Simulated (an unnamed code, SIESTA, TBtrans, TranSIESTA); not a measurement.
**two Al(111) faces with their outer planes 3.9 Å apart: electron transport**

A study of how the conductance of two Al(111) faces with their outer planes 3.9 Å apart changes with the level of theory. The current runs along the third cell vector; the first and last atoms are layers of the leads.

Program: SIESTA 5.4.2, TranSIESTA 5.4.2, TBtrans 5.4.2 and the unnamed code. Level of theory: PBE, numerical atomic orbitals (DZP), PseudoDojo norm-conserving files converted to PSML; other levels are named step by step, in the first sound run; inputs show where later runs differ. Results are calculated unless marked as measured.

Most raw output is cut from this account.

## Step 1: Set-up

The cell holds 12 atoms: 12 Al. Its edges and angles: a = 2.857 Å, b = 2.857 Å, c = 29.557 Å, α = 90.0°, β = 90.0°, γ = 60.0°. Regions: left electrode layer, 3 atoms (3 Al); scattering region, 6 atoms (6 Al); right electrode layer, 3 atoms (3 Al). The structure's axis is c.

Coordinates:

```xyz
12
Lattice="2.8567 0.0000 0.0000 1.4284 2.4740 0.0000 0.0000 0.0000 29.5574" Properties=species:S:1:pos:R:3 pbc="T T T"
Al    0.0000    0.0000    1.1662
Al    1.4284    0.8247    3.4987
Al    2.8567    1.6493    5.8312
Al    0.0000    0.0000    8.1637
Al    1.4284    0.8247   10.4962
Al    2.8567    1.6493   12.8287
Al    0.0000    0.0000   16.7287
Al    1.4284    0.8247   19.0612
Al    2.8567    1.6493   21.3937
Al    0.0000    0.0000   23.7262
Al    1.4284    0.8247   26.0587
Al    2.8567    1.6493   28.3912
```

## Step 2: One principal layer of the lead

The half-infinite leads enter through self-energies, which come from the Hamiltonian of one bulk principal layer. This run also gives the lead's Fermi level, to which the junction is matched.

ELEC.fdf reads:

```
SystemLabel ELEC
NumberOfAtoms 3
NumberOfSpecies 1
%block ChemicalSpeciesLabel
  1 13 Al
%endblock ChemicalSpeciesLabel
LatticeConstant 1.0 Ang
%block LatticeVectors
  2.856711 0.000000 0.000000
  1.428356 2.473985 0.000000
  0.000000 0.000000 6.997485
%endblock LatticeVectors
AtomicCoordinatesFormat Ang
%block AtomicCoordinatesAndAtomicSpecies
  0.000000 0.000000 1.166248 1
  1.428356 0.824662 3.498743 1
  2.856711 1.649323 5.831238 1
%endblock AtomicCoordinatesAndAtomicSpecies
XC.Functional GGA
XC.Authors PBE
PAO.BasisSize DZP
PAO.EnergyShift 0.01 Ry
PAO.SplitNorm 0.15
Mesh.Cutoff 250 Ry
ElectronicTemperature 300 K
Spin non-polarized
MaxSCFIterations 200
SCF.MustConverge true
SCF.DM.Tolerance 0.0001
SCF.H.Tolerance 0.001 eV
SCF.Mixer.Method Pulay
SCF.Mixer.Weight 0.05
SCF.Mixer.History 10
WriteMullikenPop 1
%block kgrid.MonkhorstPack
  10 0 0 0.0
  0 10 0 0.0
  0 0 14 0.0
%endblock kgrid.MonkhorstPack
Diag.ParallelOverK true
TS.HS.Save true
TS.DE.Save true
```

Started as:

```bash
$ OMP_NUM_THREADS=1 mpirun -n 4 siesta ELEC.fdf > dzp.lead.out
```

Numbers from this step:

| Property | Result |
| --- | --- |
| free energy | -188.9256 eV |
| Fermi energy | -4.557 eV |
| orbitals | 39 |
| largest coupling past the next principal layer | 1.08e-7 eV |

SIESTA lists orbital radii in bohr. The longest on the lead's atoms, 7.97 bohr, is 4.22 Å, so two such orbitals overlap up to 8.43 Å; the nearest atoms of layers two apart are 9.47 Å apart. The projectors of the pseudopotentials let the Hamiltonian reach a little farther than the overlap.

A principal layer may touch only the next one. The stored Hamiltonian's elements past the next layer are 1.1e-7 eV at most, small enough to leave out.

## Step 3: Self-consistent junction, 0 V, case PBE, DZP

This step: PBE, numerical atomic orbitals (DZP), PseudoDojo norm-conserving files converted to PSML; open system by non-equilibrium Green functions (TranSIESTA 5.4.2).

Now the junction itself. A periodic cycle gives a start, then the density is found from Green functions with open boundaries, summed on a complex contour that starts below the deepest valence shell.

DEV.fdf reads:

```
SystemLabel DEV
NumberOfAtoms 12
NumberOfSpecies 1
%block ChemicalSpeciesLabel
  1 13 Al
%endblock ChemicalSpeciesLabel
LatticeConstant 1.0 Ang
%block LatticeVectors
  2.856711 0.000000 0.000000
  1.428356 2.473985 0.000000
  0.000000 0.000000 29.557446
%endblock LatticeVectors
AtomicCoordinatesFormat Ang
%block AtomicCoordinatesAndAtomicSpecies
  0.000000 0.000000 1.166248 1
  1.428356 0.824662 3.498743 1
  2.856711 1.649323 5.831238 1
  0.000000 0.000000 8.163733 1
  1.428356 0.824662 10.496228 1
  2.856711 1.649323 12.828723 1
  0.000000 0.000000 16.728723 1
  1.428356 0.824662 19.061218 1
  2.856711 1.649323 21.393713 1
  0.000000 0.000000 23.726208 1
  1.428356 0.824662 26.058703 1
  2.856711 1.649323 28.391198 1
%endblock AtomicCoordinatesAndAtomicSpecies
XC.Functional GGA
XC.Authors PBE
PAO.BasisSize DZP
PAO.EnergyShift 0.01 Ry
PAO.SplitNorm 0.15
Mesh.Cutoff 250 Ry
ElectronicTemperature 300 K
Spin non-polarized
MaxSCFIterations 200
SCF.MustConverge true
SCF.DM.Tolerance 0.002
SCF.H.Tolerance 0.03 eV
TS.SCF.DM.Tolerance 0.0001
TS.SCF.H.Tolerance 2.205e-04 Ry
SCF.Mixer.Method Pulay
SCF.Mixer.Weight 0.05
SCF.Mixer.History 10
WriteMullikenPop 1
%block kgrid.MonkhorstPack
  10 0 0 0.0
  0 10 0 0.0
  0 0 2 0.0
%endblock kgrid.MonkhorstPack
%block TS.Elecs
  Left
  Right
%endblock TS.Elecs
%block TS.Elec.Left
  HS ELEC.TSHS
  DM-init bulk
  chemical-potential Left
  semi-inf-direction -A3
  electrode-position 1
  bulk true
  Eta 0.0001 eV
  Out-of-core true
  tbt.Out-of-core false
%endblock TS.Elec.Left
%block TS.Elec.Right
  HS ELEC.TSHS
  DM-init bulk
  chemical-potential Right
  semi-inf-direction +A3
  electrode-position end -1
  bulk true
  Eta 0.0001 eV
  Out-of-core true
  tbt.Out-of-core false
%endblock TS.Elec.Right
%block TS.ChemPots
  Left
  Right
%endblock TS.ChemPots
%block TS.ChemPot.Left
  mu V/2
  contour.eq
    begin
      C-Left
      T-Left
    end
%endblock TS.ChemPot.Left
%block TS.Contour.C-Left
  part circle
  from -30.0 eV + V/2 to -10 kT + V/2
  points 25
  method g-legendre
%endblock TS.Contour.C-Left
%block TS.Contour.T-Left
  part tail
  from prev to inf
  points 10
  method g-fermi
%endblock TS.Contour.T-Left
%block TS.ChemPot.Right
  mu -V/2
  contour.eq
    begin
      C-Right
      T-Right
    end
%endblock TS.ChemPot.Right
%block TS.Contour.C-Right
  part circle
  from -30.0 eV - V/2 to -10 kT - V/2
  points 25
  method g-legendre
%endblock TS.Contour.C-Right
%block TS.Contour.T-Right
  part tail
  from prev to inf
  points 10
  method g-fermi
%endblock TS.Contour.T-Right
TS.Elecs.Neglect.Principal true
TS.Contours.Eq.Pole 2.5 eV
%block TS.Contours.nEq
  neq
%endblock TS.Contours.nEq
%block TS.Contour.nEq.neq
  part line
  from -|V|/2 - 5 kT to |V|/2 + 5 kT
  delta 0.02 eV
  method mid-rule
%endblock TS.Contour.nEq.neq
Diag.ParallelOverK true
SaveElectrostaticPotential true
DM.UseSaveDM true
SolutionMethod transiesta
TS.Voltage 0 eV
TS.SCF.dQ.Converge false
TS.Contours.nEq.Eta 0.005 eV
```

Started as:

```bash
$ OMP_NUM_THREADS=1 mpirun -n 4 siesta DEV.fdf > dzp.scf0.out
```

This step gave:

```
orbitals                         : 156
excess charge of the open region : -3.33e-4 e
```

The open region is not held to a fixed charge; it ends 3.3e-4 electron under neutrality, which is small.

## Step 4: T(E) at 0 V, case PBE, DZP

This step: PBE, numerical atomic orbitals (DZP), PseudoDojo norm-conserving files converted to PSML; open system by non-equilibrium Green functions (TBtrans 5.4.2).

T(E) comes from the Green function of the saved Hamiltonian with both leads attached, energy by energy.

TBT.fdf reads:

```
TS.Voltage 0 eV
%block TBT.k
  18 0 0 0.0
  0 18 0 0.0
  0 0 1 0.0
%endblock TBT.k
%block TBT.Contour.line
  from -1.02 eV to 1.02 eV
  delta 0.04 eV
  method mid-rule
%endblock TBT.Contour.line
TBT.T.Bulk true
TBT.DOS.Gf true
TBT.T.Eig 0
TBT.Elecs.Eta 0.0001 eV
%include DEV.fdf
```

Started as:

```bash
$ OMP_NUM_THREADS=1 mpirun -n 4 tbtrans TBT.fdf > dzp.tbt0.out
```

Numbers from this step:

```yaml
transmission_at_the_fermi_level: 0.3805
open_channels_of_the_lead: 1.299
conductance: 0.3810 G₀
conductance_per_area: 4.18e14 S/m²
```

One spin. Table of transmission by energy, zero at the Fermi level:

```
energy (eV)  transmission
     -1.000         0.327
     -0.920         0.347
     -0.880         0.348
     -0.800         0.357
     -0.720         0.387
     -0.640         0.370
     -0.600         0.381
     -0.520         0.421
     -0.440         0.365
     -0.360         0.353
     -0.320         0.353
     -0.240         0.353
     -0.160         0.360
     -0.120         0.380
     -0.040         0.380
      0.000         0.380
      0.040         0.383
      0.120         0.392
      0.160         0.398
      0.240         0.413
      0.320         0.426
      0.360         0.432
      0.440         0.448
      0.520         0.458
      0.600         0.465
      0.640         0.468
      0.680         0.478
      0.720         0.460
      0.800         0.474
      0.880         0.487
      0.920         0.486
      1.000         0.506
```

At the mean Fermi level; k in fractions of b1, b2. Transmission by k, the first 40 of 164 rows:

| k1 | k2 | weight | t |
| --- | --- | --- | --- |
| -0.4444 | 4.82e-17 | 0.006173 | 0.06891 |
| -0.3889 | 3.70e-17 | 0.006173 | 0.2904 |
| -0.3333 | 2.58e-17 | 0.006173 | 0.5272 |
| -0.2778 | 1.46e-17 | 0.006173 | 0.4993 |
| -0.2222 | 2.41e-17 | 0.006173 | 0.5526 |
| -0.1667 | 1.29e-17 | 0.006173 | 0.6006 |
| -0.1111 | 1.21e-17 | 0.006173 | 0.6343 |
| -0.05556 | 6.03e-18 | 0.006173 | 0.65 |
| 0 | 0 | 0.003086 | 0.6507 |
| 0.5 | -5.34e-17 | 0.003086 | 0.2879 |
| -0.4444 | 0.05556 | 0.006173 | 0.2823 |
| -0.3889 | 0.05556 | 0.006173 | 0.2024 |
| -0.3333 | 0.05556 | 0.006173 | 0.314 |
| -0.2778 | 0.05556 | 0.006173 | 0.5125 |
| -0.2222 | 0.05556 | 0.006173 | 0.519 |
| -0.1667 | 0.05556 | 0.006173 | 0.5721 |
| -0.1111 | 0.05556 | 0.006173 | 0.614 |
| -0.05556 | 0.05556 | 0.006173 | 0.6404 |
| 0 | 0.05556 | 0.006173 | 0.65 |
| 0.05556 | 0.05556 | 0.006173 | 0.65 |
| 0.1111 | 0.05556 | 0.006173 | 0.6404 |
| 0.1667 | 0.05556 | 0.006173 | 0.614 |
| 0.2222 | 0.05556 | 0.006173 | 0.5721 |
| 0.2778 | 0.05556 | 0.006173 | 0.519 |
| 0.3333 | 0.05556 | 0.006173 | 0.5125 |
| 0.3889 | 0.05556 | 0.006173 | 0.314 |
| 0.4444 | 0.05556 | 0.006173 | 0.2024 |
| 0.5 | 0.05556 | 0.006173 | 0.2823 |
| -0.4444 | 0.1111 | 0.006173 | 0.2691 |
| -0.3889 | 0.1111 | 0.006173 | 0.0749 |
| -0.3333 | 0.1111 | 0.006173 | 0.2597 |
| -0.2778 | 0.1111 | 0.006173 | 0.5876 |
| -0.2222 | 0.1111 | 0.006173 | 0.4744 |
| -0.1667 | 0.1111 | 0.006173 | 0.5291 |
| -0.1111 | 0.1111 | 0.006173 | 0.578 |
| -0.05556 | 0.1111 | 0.006173 | 0.614 |
| 0 | 0.1111 | 0.006173 | 0.6343 |
| 0.05556 | 0.1111 | 0.006173 | 0.6404 |
| 0.1111 | 0.1111 | 0.006173 | 0.6343 |
| 0.1667 | 0.1111 | 0.006173 | 0.614 |

Mulliken DOS an atom, one spin over height of the atomic layer and energy from the Fermi level.

Ten even steps from '_' (0.138 states/eV) to '@' (0.418 states/eV), each cell a mean:
```
----====----
----====----
..::----::..
**##@@@@##**
....::::....
::::====::::
..::----::..
....::::....
....::::....
....::::....
..::::::::..
..::::::::..
::--====--::
..::::::::..
..::::::::..
::::::::::::
::::====::::
..::----::..
....----....
__..::::..__
__..::::..__
__..::::..__
```
Columns: height of the atomic layer (Å) from 8.16 to 21.4 (not evenly spaced); rows upwards: energy from the Fermi level (eV) from -1 to 1.

One spin. Table of open channels of the lead by energy, zero at the Fermi level:

```
energy (eV)  open channels of the lead
     -1.000                       1.24
     -0.920                       1.21
     -0.800                       1.24
     -0.720                       1.28
     -0.600                       1.24
     -0.520                       1.24
     -0.440                       1.28
     -0.320                       1.28
     -0.240                       1.28
     -0.160                       1.34
     -0.040                       1.37
      0.000                       1.30
      0.040                       1.30
      0.160                       1.41
      0.240                       1.43
      0.320                       1.43
      0.440                       1.48
      0.520                       1.48
      0.600                       1.48
      0.720                       1.45
      0.800                       1.48
      0.920                       1.60
      1.000                       1.54
```

One spin; device region. The density of states, device by energy, zero at the Fermi level; read off at these points:

energy (eV), density of states, device (states/eV) and a bar from the least value:
```
   -1.000       1.03 
   -0.960       1.03 
   -0.880       1.03 
   -0.840       1.05 
   -0.800       1.06 
   -0.720       1.19 ##
   -0.680       1.22 ##
   -0.640       1.19 ##
   -0.560       1.43 #####
   -0.520       1.35 ####
   -0.440       1.24 ###
   -0.400       1.23 ##
   -0.360       1.19 ##
   -0.280       1.13 #
   -0.240       1.11 #
   -0.200       1.25 ###
   -0.120       1.80 ##########
   -0.080       1.19 ##
   -0.040       1.20 ##
    0.000       1.16 ##
    0.040       1.14 #
    0.080       1.21 ##
    0.120       1.14 #
    0.200       1.14 #
    0.240       1.14 #
    0.280       1.15 #
    0.360       1.18 ##
    0.400       1.17 ##
    0.440       1.18 ##
    0.480       1.70 ########
    0.520       1.18 ##
    0.560       1.18 ##
    0.640       1.20 ##
    0.680       3.44 ##############################
    0.720       1.19 ##
    0.800       1.24 ###
    0.840       1.48 ######
    0.880       1.39 ####
    0.960       1.42 #####
    1.000       1.45 #####
```

The conductance is 0.381 G0. By hand: With G0 = 2e²/h = 77.48 µS, G = 0.381 × 77.48 µS = 29.5 µS, a resistance of 33.9 kΩ a cell. Per area that is a resistance of 0.00239 Ω µm², or 1.71 fΩ m² once the contact resistance of the lead's 1.330 channels (thermal mean) is taken off.

## Step 5: The same cell by plane waves

This step: PBE, plane waves with PAW; transmission by layers (unnamed code).

Plane waves have no basis tied to the atoms, so this run checks the orbital bases from outside. It uses PAW potentials and a periodic cell whose end atoms stand for the leads. Level: PBE, plane waves with PAW; transmission by layers.

input.yaml reads:

```yaml
crystal:
  lattice:
    - [2.856711396, 0.0, 0.0]
    - [1.428355698, 2.4739846402, 0.0]
    - [0.0, 0.0, 29.5574459628]
  atoms:
    - { symbol: Al, position: [0.0, 0.0, 0.0394569796] }
    - { symbol: Al, position: [0.333333333, 0.333333333, 0.1183709389] }
    - { symbol: Al, position: [0.666666667, 0.666666667, 0.1972848982] }
    - { symbol: Al, position: [0.0, 0.0, 0.2761988575] }
    - { symbol: Al, position: [0.333333333, 0.333333333, 0.3551128168] }
    - { symbol: Al, position: [0.666666667, 0.666666667, 0.4340267761] }
    - { symbol: Al, position: [0.0, 0.0, 0.5659732239] }
    - { symbol: Al, position: [0.333333333, 0.333333333, 0.6448871832] }
    - { symbol: Al, position: [0.666666667, 0.666666667, 0.7238011425] }
    - { symbol: Al, position: [0.0, 0.0, 0.8027151018] }
    - { symbol: Al, position: [0.333333333, 0.333333333, 0.8816290611] }
    - { symbol: Al, position: [0.666666667, 0.666666667, 0.9605430204] }
kpoints:
  mp_grid: { grid: [10, 10, 1] }
hamiltonian:
  xc: pbe
scf:
  occupations: { method: fermi_dirac, width: 0.05 }
output:
  transmission: { leads: [[0, 3]], e_range: [-1.0, 1.0], de: 0.04, kmesh: [18, 18] }
  write_potential: true
  write_density: true
  volumetric_format: npy
```

Started as:

```bash
$ dft run input.yaml --threads 4 --pin off --max-ram 7168MiB --backend cpu --events-out ev --progress --plain --runs-dir out
```

The job ended after 24 s (4 threads; peak memory 0.49 GiB).

Numbers from this step:

```
free energy                     : -6449.4128 eV
transmission at the Fermi level : 0.3828
```

One spin. The transmission by energy, zero at the Fermi level:

energy (eV), transmission and a bar from the least value:
```
   -1.000      0.336 
   -0.960      0.349 ##
   -0.880      0.353 ###
   -0.840      0.355 ###
   -0.800      0.362 ####
   -0.720      0.392 #########
   -0.680      0.371 ######
   -0.640      0.375 ######
   -0.560      0.412 ############
   -0.520      0.431 ###############
   -0.440      0.364 #####
   -0.400      0.359 ####
   -0.360      0.360 ####
   -0.280      0.358 ####
   -0.240      0.361 ####
   -0.200      0.368 #####
   -0.120      0.377 #######
   -0.080      0.382 ########
   -0.040      0.385 ########
    0.000      0.383 ########
    0.040      0.384 ########
    0.080      0.392 #########
    0.120      0.398 ##########
    0.200      0.412 ############
    0.240      0.421 ##############
    0.280      0.429 ###############
    0.360      0.441 #################
    0.400      0.448 ##################
    0.440      0.455 ###################
    0.520      0.465 #####################
    0.560      0.468 #####################
    0.640      0.479 #######################
    0.680      0.466 #####################
    0.720      0.464 #####################
    0.800      0.482 ########################
    0.840      0.487 #########################
    0.880      0.489 #########################
    0.960      0.502 ###########################
    1.000      0.521 ##############################
```

One spin. Table of open channels of the lead by energy, zero at the Fermi level:

```csv
energy (eV),open channels of the lead
-1.000,1.24
-0.920,1.21
-0.800,1.28
-0.720,1.28
-0.600,1.24
-0.520,1.26
-0.440,1.28
-0.320,1.35
-0.240,1.32
-0.160,1.34
-0.040,1.37
0.000,1.30
0.040,1.34
0.160,1.43
0.240,1.43
0.320,1.45
0.440,1.48
0.520,1.48
0.600,1.48
0.720,1.45
0.800,1.52
0.920,1.60
1.000,1.54
```

The transmission at the Fermi level is 0.383.

The transmission at the Fermi level comes to 0.383.

## Step 6: The junction at zero bias, case basis SZP

This step: PBE, numerical atomic orbitals (SZP), PseudoDojo norm-conserving files converted to PSML; open system by non-equilibrium Green functions (TranSIESTA 5.4.2).

Changed here: basis SZP. A smaller basis is cheaper as a rule and a larger one more complete; the conductance shows what that is worth. The electrode was run again at this level first.

Changes to DEV.fdf since step 3:

```diff
@@ -29,3 +29,3 @@
 XC.Authors PBE
-PAO.BasisSize DZP
+PAO.BasisSize SZP
 PAO.EnergyShift 0.01 Ry
```

Started as:

```bash
$ OMP_NUM_THREADS=1 mpirun -n 4 siesta DEV.fdf > szp.scf0.out
```

The open region is not held to a fixed charge; it ends 2.0e-5 electron under neutrality, which is small.

## Step 7: Transmission at zero bias, case basis SZP

This step: PBE, numerical atomic orbitals (SZP), PseudoDojo norm-conserving files converted to PSML; open system by non-equilibrium Green functions (TBtrans 5.4.2).

TBT.fdf is that of step 4.

Started as:

```bash
$ OMP_NUM_THREADS=1 mpirun -n 4 tbtrans TBT.fdf > szp.tbt0.out
```

One spin. Table of transmission by energy, zero at the Fermi level:

```csv
energy (eV),transmission
-1.000,0.313
-0.920,0.334
-0.800,0.344
-0.720,0.369
-0.600,0.374
-0.560,0.408
-0.520,0.403
-0.440,0.358
-0.320,0.337
-0.240,0.336
-0.200,0.370
-0.160,0.343
-0.040,0.359
0.000,0.362
0.040,0.363
0.160,0.378
0.240,0.393
0.320,0.406
0.440,0.429
0.520,0.439
0.600,0.446
0.720,0.448
0.800,0.455
0.920,0.465
1.000,0.483
```

The conductance is 0.362 G0, 5.1 % under that of the case PBE, DZP. Per area that is a resistance of 0.00252 Ω µm², or 1.84 fΩ m² once the contact resistance of the lead's 1.330 channels (thermal mean) is taken off.

## Step 8: The junction at zero bias, case energy shift 0.02 Ry

This step: PBE, numerical atomic orbitals (DZP), PseudoDojo norm-conserving files converted to PSML; open system by non-equilibrium Green functions (TranSIESTA 5.4.2).

Changed here: energy shift 0.02 Ry. The energy shift sets how far the orbitals reach: a smaller one gives longer tails, which matter for tunnelling. The electrode was run again at this level first.

Changes to DEV.fdf since step 6:

```diff
@@ -29,4 +29,4 @@
 XC.Authors PBE
-PAO.BasisSize SZP
-PAO.EnergyShift 0.01 Ry
+PAO.BasisSize DZP
+PAO.EnergyShift 0.02 Ry
 PAO.SplitNorm 0.15
```

Started as:

```bash
$ OMP_NUM_THREADS=1 mpirun -n 4 siesta DEV.fdf > short.scf0.out
```

The open region is not held to a fixed charge; it ends 1.7e-4 electron over neutrality, which is small.

## Step 9: Transmission at zero bias, case energy shift 0.02 Ry

This step: PBE, numerical atomic orbitals (DZP), PseudoDojo norm-conserving files converted to PSML; open system by non-equilibrium Green functions (TBtrans 5.4.2).

TBT.fdf is that of step 7.

Started as:

```bash
$ OMP_NUM_THREADS=1 mpirun -n 4 tbtrans TBT.fdf > short.tbt0.out
```

One spin. The transmission by energy, zero at the Fermi level:

```csv
energy (eV),transmission
-1.000,0.329
-0.920,0.347
-0.880,0.349
-0.800,0.358
-0.720,0.388
-0.640,0.371
-0.600,0.383
-0.520,0.425
-0.440,0.365
-0.360,0.353
-0.320,0.354
-0.240,0.355
-0.200,0.379
-0.160,0.361
-0.120,0.378
-0.040,0.382
0.000,0.380
0.040,0.382
0.120,0.392
0.160,0.399
0.240,0.414
0.320,0.428
0.360,0.432
0.440,0.450
0.520,0.459
0.600,0.466
0.640,0.469
0.720,0.462
0.800,0.475
0.880,0.485
0.920,0.486
1.000,0.508
```

The conductance is 0.381 G0, within 0.5 % of that of the case PBE, DZP. Per area that is a resistance of 0.00239 Ω µm², or 1.71 fΩ m² once the contact resistance of the lead's 1.330 channels (thermal mean) is taken off.

(Part 1 of 2 ends here.)

[Logs are printed without paths, hosts, clocks, repeated set-up lines and the standing remarks that a program may print on its own settings, such as how far it seeks lower states.]

[Hosts, paths, dates, database ids (printed as entryN), source tags and the programs' standing remarks are cut or masked in the printed files.]
